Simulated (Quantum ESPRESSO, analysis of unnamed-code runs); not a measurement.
# Hydrogen on the carbon site of 3C-SiC: force constant, counter-mass and deuterium shift of the local mode

Hydrogen is present in many processes that grow or treat silicon carbide, and a sharp infrared line above the host vibrations can reveal where it has settled. Replacing hydrogen by deuterium tests the assignment, because only a line carried by hydrogen moves far. For a neutral H atom on a carbon site of cubic SiC we ask how stiffly the atom is held, what mass recoils against it, and where the deuterium line should be sought.

## Two masses on a spring

In the Born–Oppenheimer approximation the electrons fix the force constants, which therefore don't depend on the isotope. We keep only harmonic forces and replace everything that moves against the impurity, of mass $m$, by one free counter-mass $\chi M$, where $M$ is the mass of one neighbour. With displacements $u$ and $v$ along the spring,

$$m\ddot u=-k(u-v),\qquad \chi M\,\ddot v=k(u-v).$$

Setting $u=U\cos\omega t$ and $v=V\cos\omega t$ gives

$$m\omega^2U=k(U-V),\qquad \chi M\,\omega^2V=-k(U-V).$$

The sum of the two equations, for $\omega\neq0$, is $V=-mU/(\chi M)$. Inserted in the first, this yields

$$\omega^2=k\left(\frac1m+\frac1{\chi M}\right)=\frac k\mu,\qquad \mu=\frac{m\,\chi M}{m+\chi M}.$$

The impurity's share of the squared mass-weighted amplitude is

$$p=\frac{mU^2}{mU^2+\chi M\,V^2}=\frac{1}{1+m/(\chi M)}=\frac{\chi M}{m+\chi M},$$

so that

$$\chi M=\frac{p\,m}{1-p}.$$

If $k$ and $\chi M$ stay fixed when $m_1$ is replaced by $m_2$, the wavenumbers obey

$$\tilde\nu_2=\tilde\nu_1\sqrt{\frac{1/m_2+1/(\chi M)}{1/m_1+1/(\chi M)}}.$$

For $\chi\to\infty$ the cage is rigid and the root becomes $\sqrt{m_1/m_2}$. For $\chi=1$ the pair is a free diatomic molecule.

## The hydrogen mode in SiC

| quantity | symbol | value | unit | origin |
| --- | --- | --- | --- | --- |
| local mode | $\tilde\nu_1$ | 1665.7 | cm⁻¹ | computed [1] |
| highest mode carried mainly by host atoms among the displaced ones | $\tilde\nu_h$ | 838.4 | cm⁻¹ | computed [1] |
| share of the squared mass-weighted amplitude on the H atom | $p$ | 0.966 | – | computed [1] |
| its mass in the calculation | $m_1$ | 1.0080 | u | tabulated atomic mass |
| mass of the new isotope | $m_2$ | 2.0141 | u | tabulated isotope mass |
| mass of a nearest neighbour, Si (2 within 12 % of the shortest distance) | $M$ | 28.09 | u | tabulated atomic mass |
| shortest distance to a neighbour | $d$ | 1.587 | Å | computed [2] |

[1] Computed: Quantum ESPRESSO 7.5, plane-wave DFT, PBE, GBRV 1.5 PBE potentials; harmonic modes of the atoms near the defect from central differences of forces, the other atoms held.

[2] Computed: Quantum ESPRESSO 7.5, plane-wave DFT, PBE, GBRV 1.5 PBE potentials; relaxation of all atoms of a defect supercell at fixed charge in a uniform background.

Constants: $u$ = 1.6605×10⁻²⁷ kg; $c$ = 2.9979×10⁸ m/s.

The share gives the counter-mass of the hydrogen mode:

$$\chi M=\frac{0.966\times1.0080\ \mathrm u}{1-0.966}=28.6\ \mathrm u,\qquad \chi=\frac{28.6}{28.09}=1.02.$$

The reduced mass is

$$\mu=\frac{1.0080\times28.6}{1.0080+28.6}\ \mathrm u=0.9737\ \mathrm u=1.617\times10^{-27}\ \mathrm{kg}.$$

With $\omega=2\pi c\tilde\nu_1$, and a factor 100 to turn cm⁻¹ into m⁻¹,

$$k=\mu\omega^2=1.617\times10^{-27}\,\mathrm{kg}\times\left(1.884\times10^{11}\times1665.7\ \mathrm{s^{-1}}\right)^2=159\ \mathrm{N/m}.$$

For deuterium, the counter-mass just found gives

$$\tilde\nu_2=1665.7\sqrt{\frac{1/2.0141+1/28.6}{1/1.0080+1/28.6}}\ \mathrm{cm^{-1}}=1198.2\ \mathrm{cm^{-1}}.$$

The rigid cage gives

$$\tilde\nu_2^{(0)}=1665.7\sqrt{\frac{1.0080}{2.0141}}\ \mathrm{cm^{-1}}=1178.4\ \mathrm{cm^{-1}},$$

and the free diatomic molecule with one silicon atom gives

$$\tilde\nu_2^{(1)}=1665.7\sqrt{\frac{1.0080\,(2.0141+28.09)}{2.0141\,(1.0080+28.09)}}\ \mathrm{cm^{-1}}=1198.6\ \mathrm{cm^{-1}}.$$

The first of these estimates puts the ratio of the two lines at $\tilde\nu_1/\tilde\nu_2=1665.7/1198.2=1.390$.

| quantity | model | reference value | unit | model less reference |
| --- | --- | --- | --- | --- |
| counter-mass from the share against the dynamical matrix with the new mass | 1198.2 | 1201.0 (a) | cm⁻¹ | −2.8 |
| rigid cage against the dynamical matrix with the new mass | 1178.4 | 1201.0 (a) | cm⁻¹ | −23 |
| free diatomic against the dynamical matrix with the new mass | 1198.6 | 1201.0 (a) | cm⁻¹ | −2.4 |

(a) Full calculation, as in [1].

## What the comparison shows

The reference is the computed dynamical matrix solved again with the deuterium mass. It uses the same force constants as the estimates, so it tests the treatment of the masses and not the DFT forces.

The rigid cage is 23 cm⁻¹ too low because it leaves out the recoil. The share-based estimate is only 2.8 cm⁻¹ too low. The last printed digit of $p$ leaves about 0.3 cm⁻¹ of doubt in this estimate, so the remaining miss is real, but the slightly better result of the diatomic molecule carries little weight.

The remaining miss has a likely cause: the neighbour isn't free, but tied to the lattice. Let its mass be $M'$ and let a spring $K=M'\Omega^2$ hold it to a fixed wall. Its equation becomes

$$M'(1-x)\,\omega^2V=-k(U-V),\qquad x=\frac{\Omega^2}{\omega^2}.$$

The mass that enters the frequency is now $R=M'(1-x)$, while the share yields $S=R^2/M'=M'(1-x)^2$. For hydrogen, $R_1=S/(1-x)$, with $x$ taken at the hydrogen line. Deuterium roughly halves $\omega^2$ and so doubles $x$, which gives $R_2\approx M'(1-2x)\approx S$ to first order. The simple formula therefore has nearly the right recoil for deuterium but too much for hydrogen, and its deuterium line comes out too low by the fraction $x\,m_1/(2S)$, or roughly $20x$ cm⁻¹. If $\Omega$ is about a third of the hydrogen frequency, well below the highest host-like mode, then $x\approx0.1$ and the correction is about +2 cm⁻¹. The argument thus gives the sign of the miss and, with this assumed $\Omega$, most of its size.

The same argument warns against reading $\chi\approx1$ as proof of a single Si–H bond. A lone silicon neighbour tied to the lattice would give $\chi$ below one. Moreover, the relaxed hydrogen atom sits roughly 1.5 Å from the centre of the carbon site, and two silicon atoms lie within 12 % of the shortest H–Si distance. If two neighbours in line with the motion take fractions $w$ and $1-w$ of the recoil momentum, their kinetic energy gives

$$\chi=\frac{1}{w^2+(1-w)^2},$$

which runs from 1 for one partner to 2 for equal partners. Lattice binding lowers these values, so a result near one can come from an unequally shared hydrogen atom. The 159 N/m is accordingly the stiffness of the whole mode, not necessarily that of one bond.

## Where to look, and what to compute next

Within this harmonic model, deuterium moves the line from 1665.7 cm⁻¹ to about 1200 cm⁻¹. It remains well above the highest host-like mode of the displaced atoms, at 838.4 cm⁻¹, and so stays a local mode. The full calculation also has a second mode carried by ordinary hydrogen, near 1100 cm⁻¹, which must not be mistaken for the deuterium line. The 1665.7 cm⁻¹ line and its deuterium partner both fall where two host phonons together can absorb, so a hydrogen-free reference sample would help to expose them.

The next calculation should displace all atoms of the supercell instead of only those near the defect. The highest $\omega^2$ is the maximum, over all displacement patterns, of the ratio of $\sum_{ij}u_i\Phi_{ij}u_j$ to $\sum_i m_iu_i^2$, where $\Phi$ is the matrix of force constants. Holding atoms still removes patterns from this search, so releasing them can only raise the two lines or leave them unchanged.

A prediction for a measured spectrum also needs the anharmonic potential along the mode. If one Si–H bond dominates, anharmonicity should lower both lines, hydrogen more than deuterium, and reduce their ratio. In a nearly symmetric bridge the leading cubic term cancels, and a stiffening quartic term would raise them instead.

Measured cost of this study's runs, whether or not they are used above (Quantum ESPRESSO's pw.x, cutoff 517 eV), all on 4 MPI ranks of Arm Neoverse V2, shared host:

| run | level | formula | atoms | k-mesh | runs | wall time |
| --- | --- | --- | --- | --- | --- | --- |
| cell relaxation | PBE | SiC | 2 | 8×8×8 | 1 | 4.1 s |
| relaxation of atoms | PBE, spin-polarised | Si27HC26 | 54 | – | 1 | 20 min |
| SCF | PBE, spin-polarised | Si27HC26 | 54 | – | 48 | 20 to 25 s each |
